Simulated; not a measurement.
# What NaNF6 (built on the sites of a database entry of NaSbF6) distorts into, part 3 of 3

Which phase does NaNF6 (built on the sites of a database entry of NaSbF6) fall into along its unstable mode, and how much energy does it gain?

DFT PBEsol, scalar-relativistic, plane waves, PAW.

So far. Step 5 (Energy along the mode, all amplitudes (two of the runs …): The lowest of the steps tried is at 0.22 Å, 3.15 meV/atom below the parent; the bottom of the well need not coincide with a step. Step 7 (The new phase in its own primitive cell): The largest force component left is 0.13 meV/Å and the pressure is -0.002 GPa, within the tolerances set. The cell now holds 11.59 Å³/atom. The relaxed cell has a = 4.921, c = 13.262 Å (conventional setting).

The structure was built from a prototype and need not be the compound's stable phase.

## 8. Modes of the new phase

A relaxed structure may still be a saddle point, so its zone-centre modes are computed. The response to a homogeneous field gives the Born charges and the dielectric tensor.

File input.yaml:

```yaml
crystal:
  lattice:
    - [2.4603754237, 1.4204984132, 4.4207483146]
    - [-2.4603754237, 1.4204984132, 4.4207483146]
    - [0.0, -2.8409968264, 4.4207483146]
  atoms:
    - { symbol: Na, position: [0.5, 0.5, 0.5] }
    - { symbol: "N", position: [0.0, 0.0, 0.0] }
    - { symbol: F, position: [0.3526221298, 0.8457497619, 0.0050869055] }
    - { symbol: F, position: [0.8457497619, 0.0050869055, 0.3526221298] }
    - { symbol: F, position: [0.6473778702, 0.1542502381, 0.9949130945] }
    - { symbol: F, position: [0.1542502381, 0.9949130945, 0.6473778702] }
    - { symbol: F, position: [0.9949130945, 0.6473778702, 0.1542502381] }
    - { symbol: F, position: [0.0050869055, 0.3526221298, 0.8457497619] }
kpoints:
  mp_grid: { grid: [6, 6, 6] }
hamiltonian:
  xc: pbesol
scf:
  occupations: { method: fixed }
output:
  eigenvalues: true
phonons:
  method: dfpt
  dielectric: true
  rigid_motions: translations
```

Started as:

```sh
dft run input.yaml --threads 8 --pin off --max-ram 14336MiB --backend cpu --events-out ev --progress --plain --runs-dir out
```

Numbers of over 12 decimals in the logs are rounded to 6 here.

The program printed:

```text
[...]
Crystal: 8 atoms, lattice volume = 92.702 Å³
Basis set: ecut = 420 eV, 1821 PW (Γ), exchange–correlation on 72×72×72 points (8 copies of the dense FFT grid, shifted against one another)
Bands: 36, of which v1, the nominal top of the filled ones, is band 28 counted from 1 (27 counted from 0)
Symmetry: 6 space group operations
k-points: 112 of 216 (irreducible under 1 space group operation, time reversal used)
[...]
SCF iter   1: F=—  HF=-6646.008032 eV  |F-HF|=—  |Δ(HF+E_count)|=         —  Δρ=1.20e-2  dr2=6.36e-2  ethr=1.77e-3  ⟨swp⟩=4.0  Hψ=14970  notcnv=0  defer=448
[...]
SCF iter  10: F=-6645.989179 eV  HF=-6645.989179 eV  |F-HF|=9.09e-12  |Δ(HF+E_count)|=  1.40e-10  Δρ=1.31e-7  dr2=1.71e-11  ethr=1.00e-12  ⟨swp⟩=5.0  Hψ=16165  notcnv=0
SCF 1 converged in 10 iterations: F = -6645.989179 eV  dr2 = 1.71e-11
[...]
NSCF: frozen V_eff on 6 k-points
DFPT response loops at Γ: preconditioner auto → none (the input reference at scf.mixing.eps_inf says where Resta's filter doesn't serve); β = 0.50; Broyden in place of MSR1
── the response to a field inside a basis, on 6×6×6 k-points: an SCF that follows is theirs, and a resumed run solves both again ──
Bands: 29, of which v1, the nominal top of the filled ones, is band 28 counted from 1 (27 counted from 0)
k-points: 38 of 216
[...]
Eigensolver: Dense (38 Hₖ)
SCF iter   1: F=—  HF=-6645.944682 eV  |F-HF|=—  |Δ(HF+E_count)|=         —  Δρ=5.83e-4  dr2=7.23e-5  ethr=1.00e-1
[...]
SCF iter   5: F=-6645.944682 eV  HF=-6645.944682 eV  |F-HF|=1.23e-8  |Δ(HF+E_count)|=   5.80e-9  Δρ=6.69e-6  dr2=5.96e-8  ethr=1.26e-9
SCF 1 converged in 5 iterations: F = -6645.944682 eV  dr2 = 5.96e-8
[...]
SCF converged after 10 iterations
Free energy (F): -6645.989179 eV
[...]
Internal energy: -6645.989179 eV  (E = F + TS)
E sigma→0 (E₀):  -6645.989179 eV
Fermi energy:    -0.072915 eV
[...]
--- Band table (eV; the first three rows and the last of 112) ---
  k-point 0: bands = [... 24 lower, -0.8532, -0.3900, -0.2420, -0.2420, 2.0260, 5.5585, 5.7984, 5.7984, ... 4 higher]
  k-point 1: bands = [... 24 lower, -0.8753, -0.3619, -0.2633, -0.2027, 2.1592, 5.6135, 5.7548, 5.8027, ... 4 higher]
  k-point 2: bands = [... 24 lower, -0.8769, -0.3548, -0.2792, -0.1554, 2.3798, 5.6104, 5.7888, 5.8358, ... 4 higher]
  k-point 111: bands = [... 24 lower, -0.9896, -0.3312, -0.0729, -0.0729, 2.3609, 5.5506, 5.7393, 5.7393, ... 4 higher]
--- Phonons (Γ-DFPT): 7 representative perturbations + reference, on 112 of 216 k-points (Σ response iterations 27) ---
  k mesh reduced under 1 symmetry operation, with k and −k counted as one. Each operation leaves every solved perturbation unchanged. A smaller set is not considered because the run solves the response to a homogeneous field
  ASR residual: 4.660e-5 → 0.000e0 eV/Å²; symmetrization residual: 4.049e-6 eV/Å²
[...]
ε∞ (high-frequency dielectric tensor):
        2.281676    -0.000000     0.000000
       -0.000000     2.281676    -0.000000
        0.000000    -0.000000     2.303026
  ε⁰ (static dielectric tensor: ions relaxed, cell fixed):
       13.914115     0.000000    -0.000000
        0.000000    13.914115     0.000000
       -0.000000     0.000000    42.015589
  ε⁰ − ε∞ (ionic part):
       11.632439     0.000000    -0.000000
        0.000000    11.632439     0.000000
       -0.000000     0.000000    39.712562
  softest optical mode at Γ: 55.26 cm⁻¹; the repairs (sum rule, projections) moved no ω² at Γ by more than (1.66 cm⁻¹)²
  Born effective charges Z* (e; rows j = field, columns β = displacement):
    site 0:
         1.17825   -0.10096    0.00000
         0.10096    1.17825   -0.00000
         0.00000   -0.00000    1.26549
    site 1:
         3.49998   -0.03666    0.00000
         0.03666    3.49998    0.00000
         0.00000    0.00000    3.34175
    site 2:
        -1.07262   -0.06270   -0.52966
        -0.10857   -0.48679   -0.07003
        -0.51263   -0.04619   -0.76787
    site 3:
        -0.55909   -0.18792    0.20418
        -0.23379   -1.00033    0.49371
         0.21631    0.46705   -0.76787
    site 4:
        -1.07262   -0.06270   -0.52966
        -0.10857   -0.48679   -0.07003
        -0.51263   -0.04619   -0.76787
    site 5:
        -0.55909   -0.18792    0.20418
        -0.23379   -1.00033    0.49371
         0.21631    0.46705   -0.76787
    site 6:
        -0.70741    0.31943    0.32548
         0.27355   -0.85200   -0.42368
         0.29632   -0.42086   -0.76787
    site 7:
        -0.70741    0.31943    0.32548
         0.27355   -0.85200   -0.42368
         0.29632   -0.42086   -0.76787
  Z* charge neutrality: 2.237e-3 e pre-enforcement
  solved inside a basis spanned on kpoints, on 6×6×6 k-points, its susceptibility summed on 10×10×10: ε∞ is read to err by 4.4e-3, Z* by 1.2e-2 e (field_mesh: kpoints solves on kpoints); Z* is corrected for what the basis lacks
  optical modes at Γ without the LO–TO term, one row a degenerate level:
      ω (cm⁻¹)  modes    IR ((D/Å)²/amu)
         55.26      1             4.9708
         62.96      2             0.0000
         88.82      1             0.0000
        103.25      2             7.3406
        299.73      2            18.7426
        325.54      1             2.1073
        327.55      2             6.9563
[...]
optical modes at Γ + LO–TO along q̂ = [1.0000, 0.0000, 0.0000]:
      ω (cm⁻¹)  modes    IR ((D/Å)²/amu)
[...]
optical modes at Γ + LO–TO along q̂ = [0.0000, 1.0000, 0.0000]:
      ω (cm⁻¹)  modes    IR ((D/Å)²/amu)
[...]
optical modes at Γ + LO–TO along q̂ = [0.0000, 0.0000, 1.0000]:
      ω (cm⁻¹)  modes    IR ((D/Å)²/amu)
[...]
103.25      2             7.3406
        160.49      1             0.9421
        299.73      2            18.7426
        327.55      2             6.9563
        333.75      1             0.1178
        359.01      2             0.0000
        457.78      1             5.5454
        472.05      1             0.0000
        482.25      2             0.0000
        593.06      1             0.0000
        675.64      2            22.4287
        801.86      1            19.6218
```

It took 75 s on 8 threads of Arm Neoverse V2, shared host; peak memory 1.6 GiB; 9.2 min of CPU time.

This step gave:

* sum-rule residual before enforcement: 4.66e-5 eV/Å²
* miss of the charge sum rule: 0.002237 e
* estimated error of the dielectric tensor: 0.004412
* estimated error of the Born charges: 0.01191 e
* point group: -3
* highest optical mode at the zone centre (no LO-TO term): 695.1 cm⁻¹
* lowest optical zone-centre mode: 55.26 cm⁻¹
* mean high-frequency dielectric constant: 2.289
* largest Born charge (third of the trace): 3.447 e
* mean static dielectric constant: 23.28
* top of the zone-centre spectrum with the field: 801.9 cm⁻¹

Without the LO-TO term. Patterns of degenerate modes are one choice out of their space. Modes at Γ, with each element's share of the kinetic energy:

```csv
mode,frequency (cm⁻¹),symmetry,Na %,N %,F %
1,0.0,acoustic,15,9,75
2,0.0,acoustic,15,9,75
3,0.0,acoustic,15,9,75
4,55.3,Au,81,0,19
5,63.0,Eg,0,0,100
6,63.0,Eg,0,0,100
7,88.8,Ag,0,0,100
8,103.2,Eu,82,1,17
9,103.2,Eu,82,1,17
10,299.7,Eu,1,19,80
11,299.7,Eu,1,19,80
12,325.5,Au,0,3,97
13,327.6,Eu,1,9,89
14,327.6,Eu,1,9,89
15,359.0,Eg,0,0,100
16,359.0,Eg,0,0,100
17,368.1,Au,3,16,81
18,472.1,Ag,0,0,100
19,482.2,Eg,0,0,100
20,482.2,Eg,0,0,100
21,593.1,Ag,0,0,100
22,675.6,Eu,0,62,38
23,675.6,Eu,0,62,38
24,695.1,Au,0,71,28
```

Displacements in mode 4 (55.3 cm⁻¹), the largest set to 1:
```
Na1  0.00  0.00  1.00
N2   0.00  0.00  0.02
F3  -0.06 -0.04 -0.20
F4   0.00  0.07 -0.20
F5  -0.06 -0.04 -0.20
F6   0.00  0.07 -0.20
F7   0.06 -0.03 -0.20
F8   0.06 -0.03 -0.20
```

Displacements in mode 21 (593.1 cm⁻¹), the largest set to 1:
```
Na1  0.00  0.00  0.00
N2   0.00  0.00  0.00
F3   1.00  0.20  0.75
F4  -0.32 -0.97  0.75
F5  -1.00 -0.20 -0.75
F6   0.32  0.97 -0.75
F7   0.68 -0.76 -0.75
F8  -0.68  0.76  0.75
```

Optical modes at the zone centre, without and with the macroscopic field of the longitudinal modes; each column is sorted by frequency, so a row need not hold one and the same mode. Modes with and without the field, by row:

```csv
rank among optical modes,no field (cm⁻¹),"q along (1, 0, 0) (cm⁻¹)","q along (0, 0, 1) (cm⁻¹)"
1,55.3,55.3,63
2,63,63,63
3,63,63,88.8
4,88.8,88.8,103.2
5,103.2,103.2,103.2
6,103.2,150.6,160.5
7,299.7,299.7,299.7
8,299.7,319.6,299.7
9,325.5,325.5,327.6
10,327.6,327.6,327.6
11,327.6,359,333.8
12,359,359,359
13,359,368.1,359
14,368.1,446.5,457.8
15,472.1,472.1,472.1
16,482.2,482.2,482.2
17,482.2,482.2,482.2
18,593.1,593.1,593.1
19,675.6,675.6,675.6
20,675.6,695.1,675.6
21,695.1,787.3,801.9
```

Born charge (rows field, columns displacement) (e), principal values of the symmetric part by kind of site:

```csv
atom,atoms with these values,low,middle,high,mean
Na1,1,1.18,1.18,1.27,1.21
N2,1,3.34,3.50,3.50,3.45
F3,6,-1.47,-0.48,-0.38,-0.78
```

In full for F3:

```
-1.07 -0.06 -0.53
-0.11 -0.49 -0.07
-0.51 -0.05 -0.77
```

High-frequency dielectric tensor:

```
2.28 0.00 0.00
0.00 2.28 0.00
0.00 0.00 2.30
```

Static dielectric tensor (ions relaxed, fixed cell):

```
13.91  0.00  0.00
 0.00 13.91  0.00
 0.00  0.00 42.02
```

Transverse modes. Lines of the infrared spectrum (strongest = 100):

```csv
position (cm⁻¹),label,relative intensity
55,Au,22
63,Eg,0.0
89,Ag,0.0
103,Eu,33
300,Eu,84
326,Au,9.4
328,Eu,31
359,Eg,0.0
368,Au,33
472,Ag,0.0
482,Eg,0.0
593,Ag,0.0
676,Eu,100
695,Au,53
```

Before it was imposed, the acoustic sum rule was missed by 4.7e-5 eV/Å² and the charge sum rule by 0.0022 e. Small misses are needed for a sound result but don't prove that mesh and cutoff are converged. The lowest optical mode is real, 55.3 cm⁻¹.

## 9. Summary of results

| Property | Result |
| --- | --- |
| unstable mode of the parent | q = (0, 0, 0), 70i cm⁻¹ |
| depth at the lowest point sampled | 3.15 meV/atom |
| largest atomic shift at that point | 0.22 Å |
| space group reached (within 0.01 Å) | R-3 |
| energy gained over the parent (first relaxation, on the mesh of the frozen mode) | 49.2 meV/atom |
| volume per atom, phase reached | 11.6 Å³ |
| gap on the k-mesh, phase reached | 2.10 eV |
| lowest optical zone-centre mode, phase reached | 55.3 cm⁻¹ |
| highest optical mode at the zone centre (no LO-TO term), phase reached | 695 cm⁻¹ |

**Reading.** Along this mode the structure falls into R-3, 49.2 meV/atom below the parent. At the parent's cell the well is 3.155 meV/atom deep on the steps tried, with its lowest point at a shift of 0.22 Å. Relaxing atoms and cell changes the gain by +46.05 meV/atom against the lowest step (energies at zero smearing). Most of the total comes from this relaxation. The new phase has no imaginary mode at the zone centre of its cell; other wavevectors were not checked. Of the 4 patterns followed to their end from this parent, this one reaches the lowest energy. Each path keeps the symmetry of its pattern, so a lower phase may lie along a pattern not tried. The program warns that the interpolation holds no quadrupole term, so branches close to Γ can be off in this crystal. The starting cell was built on a prototype and not taken from a measurement, so the phase need not exist.

[Logs are printed without paths, hosts, clocks, repeated set-up lines and the standing remarks that a program may print on its own settings, such as how far it seeks lower states.]

[Hosts, paths, dates, database ids (printed as entryN), source tags and the programs' standing remarks are cut or masked in the printed files.]
